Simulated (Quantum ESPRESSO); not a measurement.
# 2H-WSeTe, 1 layer: a series in biaxial strain, part 6 of 7

Aim: how the results for 2H-WSeTe, 1 layer change with biaxial strain.

Quantum ESPRESSO 7.5; plane-wave DFT, PBE, GBRV ultrasoft pseudopotentials.

So far. Step 6 (Band structure, -4 %): Along this path the valence top lies at K and the conduction bottom between K and Γ. Step 7 (Relaxing the ions, -3 %): The relaxation lowers the energy by 10 meV an atom.

**9. Relaxing the ions, 3 %**

File m7.relax.in:

```
&control
  prefix = 'm7.relax'
  outdir = './out'
  pseudo_dir = './pseudo'
  nstep = 40
  forc_conv_thr = 0.0003
  calculation = 'relax'
  tstress = .true.
/
&system
  ibrav = 0
  nat = 3
  ntyp = 3
  ecutwfc = 50
  ecutrho = 250
  occupations = 'smearing'
  smearing = 'fd'
  degauss = 0.002
/
&electrons
  conv_thr = 1e-09
  mixing_beta = 0.4
  electron_maxstep = 120
  mixing_mode = 'plain'
/
&ions
/
ATOMIC_SPECIES
  Te  127.6000  te_pbe_v1.uspp.F.UPF
  W   183.8400  w_pbe_v1.2.uspp.F.UPF
  Se  78.9710  se_pbe_v1.uspp.F.UPF
CELL_PARAMETERS angstrom
  3.54325345288000 0.00000000000000 0.00000000000000
  -1.77162672644000 3.06854750299000 0.00000000000000
  0.00000000000000 0.00000000000000 18.85754675600000
ATOMIC_POSITIONS crystal
  Te  0.333333333300 0.666666666700 0.407024988500
  W   0.000000000000 0.000000000000 0.506884014100
  Se  0.333333333300 0.666666666700 0.592940234400
K_POINTS automatic
  12 12 1 0 0 0
```

On the command line:

```
$ OMP_NUM_THREADS=1 mpirun -n 8 pw.x -nk 8 -in m7.relax.in > m7.relax.out
```

The program printed:

```text
[banner, memory and clock lines left out]
Program PWSCF v.7.5 starts
[...]
Message from routine setup:
[...]
number of electrons       =        26.00
     number of Kohn-Sham states=           17
     kinetic-energy cutoff     =      50.0000  Ry
     charge density cutoff     =     250.0000  Ry
[...]
number of k points=    19  Fermi-Dirac smearing, width (Ry)=  0.0020
[...]
Dense  grid:    92243 G-vectors     FFT dimensions: (  36,  36, 180)
[...]
negative rho (up, down):  6.282E-02 0.000E+00
     Starting wfcs are   21 randomized atomic wfcs
[...]
negative rho (up, down):  6.455E-02 0.000E+00
[...]
estimated scf accuracy    <       0.10788134 Ry
[...]
negative rho (up, down):  6.490E-02 0.000E+00
[...]
estimated scf accuracy    <       0.25318748 Ry
[...]
negative rho (up, down):  6.639E-02 0.000E+00
[...]
estimated scf accuracy    <       0.01612731 Ry
[...]
negative rho (up, down):  6.712E-02 0.000E+00
[...]
estimated scf accuracy    <       0.00140995 Ry
[...]
negative rho (up, down):  6.745E-02 0.000E+00
[...]
estimated scf accuracy    <       0.00130247 Ry
[...]
negative rho (up, down):  6.751E-02 0.000E+00
[...]
estimated scf accuracy    <       0.00009786 Ry
[...]
negative rho (up, down):  6.747E-02 0.000E+00
[...]
estimated scf accuracy    <       0.00001599 Ry
[...]
negative rho (up, down):  6.741E-02 0.000E+00
[...]
estimated scf accuracy    <       0.00000118 Ry
[...]
negative rho (up, down):  6.738E-02 0.000E+00
[...]
estimated scf accuracy    <       0.00000015 Ry
[...]
negative rho (up, down):  6.737E-02 0.000E+00
[...]
estimated scf accuracy    <       0.00000001 Ry
[...]
negative rho (up, down):  6.736E-02 0.000E+00
[...]
estimated scf accuracy    <          8.9E-09 Ry
[...]
negative rho (up, down):  6.736E-02 0.000E+00
[...]
estimated scf accuracy    <          1.3E-09 Ry
[...]
negative rho (up, down):  6.736E-02 0.000E+00
[...]
the Fermi energy is     0.7588 ev
!    total energy              =    -229.29509397 Ry
     estimated scf accuracy    <          1.9E-11 Ry
     smearing contrib. (-TS)   =      -0.00000000 Ry
     internal energy E=F+TS    =    -229.29509397 Ry
[...]
one-electron contribution =    -790.80489283 Ry
     hartree contribution      =     395.76636117 Ry
     xc contribution           =     -85.26486215 Ry
     ewald contribution        =     251.00829983 Ry
     convergence has been achieved in  13 iterations
     negative rho (up, down):  6.736E-02 0.000E+00
[...]
Total force =     0.030841     Total SCF correction =     0.000007
[...]
negative rho (up, down):  6.736E-02 0.000E+00
[...]
negative rho (up, down):  6.739E-02 0.000E+00
[...]
negative rho (up, down):  6.739E-02 0.000E+00
[...]
estimated scf accuracy    <       0.00005643 Ry
[...]
negative rho (up, down):  6.738E-02 0.000E+00
[...]
estimated scf accuracy    <       0.00009511 Ry
[...]
negative rho (up, down):  6.738E-02 0.000E+00
[...]
estimated scf accuracy    <       0.00000804 Ry
[...]
negative rho (up, down):  6.738E-02 0.000E+00
[...]
estimated scf accuracy    <       0.00000804 Ry
[...]
negative rho (up, down):  6.738E-02 0.000E+00
[...]
estimated scf accuracy    <       0.00000033 Ry
[...]
negative rho (up, down):  6.738E-02 0.000E+00
[...]
estimated scf accuracy    <       0.00000005 Ry
[...]
negative rho (up, down):  6.738E-02 0.000E+00
[...]
estimated scf accuracy    <          5.9E-09 Ry
[...]
negative rho (up, down):  6.738E-02 0.000E+00
[...]
the Fermi energy is     0.7422 ev
!    total energy              =    -229.29591130 Ry
     estimated scf accuracy    <          1.7E-10 Ry
     smearing contrib. (-TS)   =      -0.00000000 Ry
     internal energy E=F+TS    =    -229.29591130 Ry
[...]
one-electron contribution =    -793.15279191 Ry
     hartree contribution      =     396.93427727 Ry
     xc contribution           =     -85.28120848 Ry
     ewald contribution        =     252.20381182 Ry
     convergence has been achieved in   8 iterations
     negative rho (up, down):  6.738E-02 0.000E+00
[...]
Total force =     0.022118     Total SCF correction =     0.000038
[...]
negative rho (up, down):  6.738E-02 0.000E+00
[...]
negative rho (up, down):  6.740E-02 0.000E+00
[...]
negative rho (up, down):  6.740E-02 0.000E+00
[...]
estimated scf accuracy    <       0.00007063 Ry
[...]
negative rho (up, down):  6.739E-02 0.000E+00
[...]
estimated scf accuracy    <       0.00011912 Ry
[...]
negative rho (up, down):  6.739E-02 0.000E+00
[...]
estimated scf accuracy    <       0.00000877 Ry
[...]
negative rho (up, down):  6.739E-02 0.000E+00
[...]
estimated scf accuracy    <       0.00001013 Ry
[...]
negative rho (up, down):  6.739E-02 0.000E+00
[...]
estimated scf accuracy    <       0.00000042 Ry
[...]
negative rho (up, down):  6.739E-02 0.000E+00
[...]
estimated scf accuracy    <       0.00000006 Ry
[...]
negative rho (up, down):  6.739E-02 0.000E+00
[...]
estimated scf accuracy    <          6.3E-09 Ry
[...]
negative rho (up, down):  6.739E-02 0.000E+00
[...]
estimated scf accuracy    <          2.5E-10 Ry
[...]
negative rho (up, down):  6.739E-02 0.000E+00
[...]
the Fermi energy is     0.7178 ev
!    total energy              =    -229.29649695 Ry
     estimated scf accuracy    <          5.7E-11 Ry
     smearing contrib. (-TS)   =      -0.00000000 Ry
     internal energy E=F+TS    =    -229.29649695 Ry
[...]
one-electron contribution =    -795.75344833 Ry
     hartree contribution      =     398.22744598 Ry
     xc contribution           =     -85.29953826 Ry
     ewald contribution        =     253.52904366 Ry
     convergence has been achieved in   9 iterations
     negative rho (up, down):  6.739E-02 0.000E+00
[...]
Total force =     0.012135     Total SCF correction =     0.000016
[...]
negative rho (up, down):  6.739E-02 0.000E+00
[...]
negative rho (up, down):  6.740E-02 0.000E+00
[...]
negative rho (up, down):  6.740E-02 0.000E+00
[...]
estimated scf accuracy    <       0.00009749 Ry
[...]
negative rho (up, down):  6.739E-02 0.000E+00
[...]
estimated scf accuracy    <       0.00013521 Ry
[...]
negative rho (up, down):  6.739E-02 0.000E+00
[...]
estimated scf accuracy    <       0.00001611 Ry
[...]
negative rho (up, down):  6.739E-02 0.000E+00
[...]
estimated scf accuracy    <       0.00001128 Ry
[...]
negative rho (up, down):  6.739E-02 0.000E+00
[...]
estimated scf accuracy    <       0.00000062 Ry
[...]
negative rho (up, down):  6.739E-02 0.000E+00
[...]
estimated scf accuracy    <       0.00000007 Ry
[...]
negative rho (up, down):  6.739E-02 0.000E+00
[...]
estimated scf accuracy    <       0.00000002 Ry
[...]
negative rho (up, down):  6.739E-02 0.000E+00
[...]
estimated scf accuracy    <          4.6E-10 Ry
[...]
negative rho (up, down):  6.739E-02 0.000E+00
[...]
estimated scf accuracy    <          8.4E-11 Ry
[...]
negative rho (up, down):  6.739E-02 0.000E+00
[...]
the Fermi energy is     0.7026 ev
!    total energy              =    -229.29674067 Ry
     estimated scf accuracy    <          2.7E-11 Ry
     smearing contrib. (-TS)   =      -0.00000000 Ry
     internal energy E=F+TS    =    -229.29674067 Ry
[...]
one-electron contribution =    -798.91711962 Ry
     hartree contribution      =     399.80036200 Ry
     xc contribution           =     -85.32218793 Ry
     ewald contribution        =     255.14220488 Ry
     convergence has been achieved in  10 iterations
     negative rho (up, down):  6.739E-02 0.000E+00
[...]
Total force =     0.000562     Total SCF correction =     0.000021
[...]
negative rho (up, down):  6.739E-02 0.000E+00
[...]
negative rho (up, down):  6.739E-02 0.000E+00
[...]
negative rho (up, down):  6.739E-02 0.000E+00
[...]
estimated scf accuracy    <       0.00000018 Ry
[...]
negative rho (up, down):  6.739E-02 0.000E+00
[...]
estimated scf accuracy    <       0.00000027 Ry
[...]
negative rho (up, down):  6.739E-02 0.000E+00
[...]
estimated scf accuracy    <          9.1E-09 Ry
[...]
negative rho (up, down):  6.739E-02 0.000E+00
[...]
estimated scf accuracy    <          2.2E-09 Ry
[...]
negative rho (up, down):  6.739E-02 0.000E+00
[...]
estimated scf accuracy    <          3.4E-09 Ry
[...]
negative rho (up, down):  6.739E-02 0.000E+00
[...]
estimated scf accuracy    <          5.9E-11 Ry
[...]
negative rho (up, down):  6.739E-02 0.000E+00
[...]
the Fermi energy is     0.7014 ev
!    total energy              =    -229.29674110 Ry
     estimated scf accuracy    <          1.5E-11 Ry
     smearing contrib. (-TS)   =      -0.00000000 Ry
     internal energy E=F+TS    =    -229.29674110 Ry
[...]
one-electron contribution =    -798.79782353 Ry
     hartree contribution      =     399.74103450 Ry
     xc contribution           =     -85.32132938 Ry
     ewald contribution        =     255.08137731 Ry
     convergence has been achieved in   7 iterations
     negative rho (up, down):  6.739E-02 0.000E+00
[...]
Total force =     0.000086     Total SCF correction =     0.000029
[...]
negative rho (up, down):  6.739E-02 0.000E+00
[...]
```

Run time: 62 s. Hardware: 8 MPI ranks of Arm Neoverse V1, shared host; peak memory 1.6 GiB; 8.2 min of CPU time.

Relaxation path:

```
step  energy less that of the first step (eV)  largest force (eV/Å)
   1                                   0.0000                0.5817
   2                                  -0.0111                0.4146
   3                                  -0.0191                0.2251
   4                                  -0.0224                0.0118
   5                                  -0.0224                0.0018
```

The atoms that moved most (Å):

```csv
atom,dx,dy,dz,length
Te1,0.000,0.000,0.040,0.040
Se3,0.000,0.000,-0.038,0.038
```

Final coordinates:

```
CELL_PARAMETERS angstrom
3.54325 0.00000 0.00000
-1.77163 3.06855 0.00000
0.00000 0.00000 18.85755
ATOMIC_POSITIONS crystal
Te 0.33333 0.66667 0.40917
W 0.00000 0.00000 0.50676
Se 0.33333 0.66667 0.59093
```

The relaxation lowers the energy by 7 meV an atom.

This step gave:

| Property | Result |
| --- | --- |
| free energy | -3119.7411 eV |
| Fermi energy | 0.7014 eV |

**10. SCF with pw.x, 3 %**

File m7.scf.in:

```
&control
  prefix = 'm7.scf'
  outdir = './out'
  pseudo_dir = './pseudo'
  calculation = 'scf'
  tprnfor = .true.
  tefield = .true.
  dipfield = .true.
/
&system
  ibrav = 0
  nat = 3
  ntyp = 3
  ecutwfc = 40
  ecutrho = 200
  occupations = 'smearing'
  smearing = 'fd'
  degauss = 0.002
  edir = 3
  emaxpos = 0.97
  eopreg = 0.04
  eamp = 0.0
  nbnd = 17
/
&electrons
  conv_thr = 1e-09
  mixing_beta = 0.4
  electron_maxstep = 120
  mixing_mode = 'plain'
/
ATOMIC_SPECIES
  Te  127.6000  te_pbe_v1.uspp.F.UPF
  W   183.8400  w_pbe_v1.2.uspp.F.UPF
  Se  78.9710  se_pbe_v1.uspp.F.UPF
CELL_PARAMETERS angstrom
  3.54325345288000 0.00000000000000 0.00000000000000
  -1.77162672644000 3.06854750299000 0.00000000000000
  0.00000000000000 0.00000000000000 18.85754675600000
ATOMIC_POSITIONS crystal
  Te  0.333333333300 0.666666666700 0.409166510900
  W   0.000000000000 0.000000000000 0.506757670200
  Se  0.333333333300 0.666666666700 0.590925055800
K_POINTS automatic
  12 12 1 0 0 0
```

On the command line:

```
$ OMP_NUM_THREADS=1 mpirun -n 8 pw.x -nk 8 -in m7.scf.in > m7.scf.out
```

The program printed:

```text
[banner, memory and clock lines left out]
Program PWSCF v.7.5 starts
[...]
number of electrons       =        26.00
     number of Kohn-Sham states=           17
     kinetic-energy cutoff     =      40.0000  Ry
     charge density cutoff     =     200.0000  Ry
[...]
number of k points=    74  Fermi-Dirac smearing, width (Ry)=  0.0020
[...]
Dense  grid:    65933 G-vectors     FFT dimensions: (  32,  32, 162)
[...]
negative rho (up, down):  6.567E-02 0.000E+00
[...]
Starting wfcs are   21 randomized atomic wfcs
[...]
negative rho (up, down):  6.674E-02 0.000E+00
[...]
estimated scf accuracy    <       0.11690063 Ry
[...]
negative rho (up, down):  6.690E-02 0.000E+00
[...]
estimated scf accuracy    <       0.57939948 Ry
[...]
negative rho (up, down):  6.776E-02 0.000E+00
[...]
estimated scf accuracy    <       0.02007271 Ry
[...]
negative rho (up, down):  6.819E-02 0.000E+00
[...]
estimated scf accuracy    <       0.00718044 Ry
[...]
negative rho (up, down):  6.865E-02 0.000E+00
[...]
estimated scf accuracy    <       0.00067192 Ry
[...]
negative rho (up, down):  6.874E-02 0.000E+00
[...]
estimated scf accuracy    <       0.00009615 Ry
[...]
negative rho (up, down):  6.869E-02 0.000E+00
[...]
estimated scf accuracy    <       0.00000736 Ry
[...]
negative rho (up, down):  6.867E-02 0.000E+00
[...]
estimated scf accuracy    <       0.00000236 Ry
[...]
negative rho (up, down):  6.864E-02 0.000E+00
[...]
estimated scf accuracy    <       0.00000004 Ry
[...]
negative rho (up, down):  6.863E-02 0.000E+00
[...]
estimated scf accuracy    <       0.00000005 Ry
[...]
negative rho (up, down):  6.863E-02 0.000E+00
[...]
Total length         34.2102 bohr
[...]
estimated scf accuracy    <          2.4E-09 Ry
[...]
negative rho (up, down):  6.863E-02 0.000E+00
[...]
Computed dipole along edir(3) :
        Dipole               -0.0782 Ry au,         -0.1988 Debye
        Dipole field         -0.0007 Ry au,
        Potential amp.        0.0486 Ry
        Total length         34.2102 bohr
[...]
the Fermi energy is     0.7069 ev
!    total energy              =    -229.29146180 Ry
     estimated scf accuracy    <          2.6E-10 Ry
     smearing contrib. (-TS)   =      -0.00000000 Ry
     internal energy E=F+TS    =    -229.29146180 Ry
[...]
one-electron contribution =    -798.76743361 Ry
     hartree contribution      =     399.71658891 Ry
     xc contribution           =     -85.32204992 Ry
     ewald contribution        =     255.08137728 Ry
     electric field correction =       0.00005554 Ry
     convergence has been achieved in  12 iterations
     negative rho (up, down):  6.863E-02 0.000E+00
[...]
Total force =     0.000084     Total SCF correction =     0.000076
[...]
```

Elapsed: 29 s, on 8 MPI ranks; peak memory 0.95 GiB.

This step gave:

```
free energy                          : -3119.6693 eV
Fermi energy                         : 0.7069 eV
dipole along the normal              : -0.04139 e·Å
valence top, on the run's zero       : 0.2355 eV
conduction bottom, on the run's zero : 1.177 eV
gap by band count                    : 0.9416 eV
```

(Continued in part 7 of 7.)

[Logs are printed without paths, hosts, clocks, repeated set-up lines and the standing remarks that a program may print on its own settings, such as how far it seeks lower states.]

[Hosts, paths, dates, database ids (printed as entryN), source tags and the programs' standing remarks are cut or masked in the printed files.]

[Maps of the electrostatic potential energy from the unnamed code leave out the sawtooth potential of an applied field or a dipole correction, so their vacuum need not be flat; planar profiles and work functions include it.]
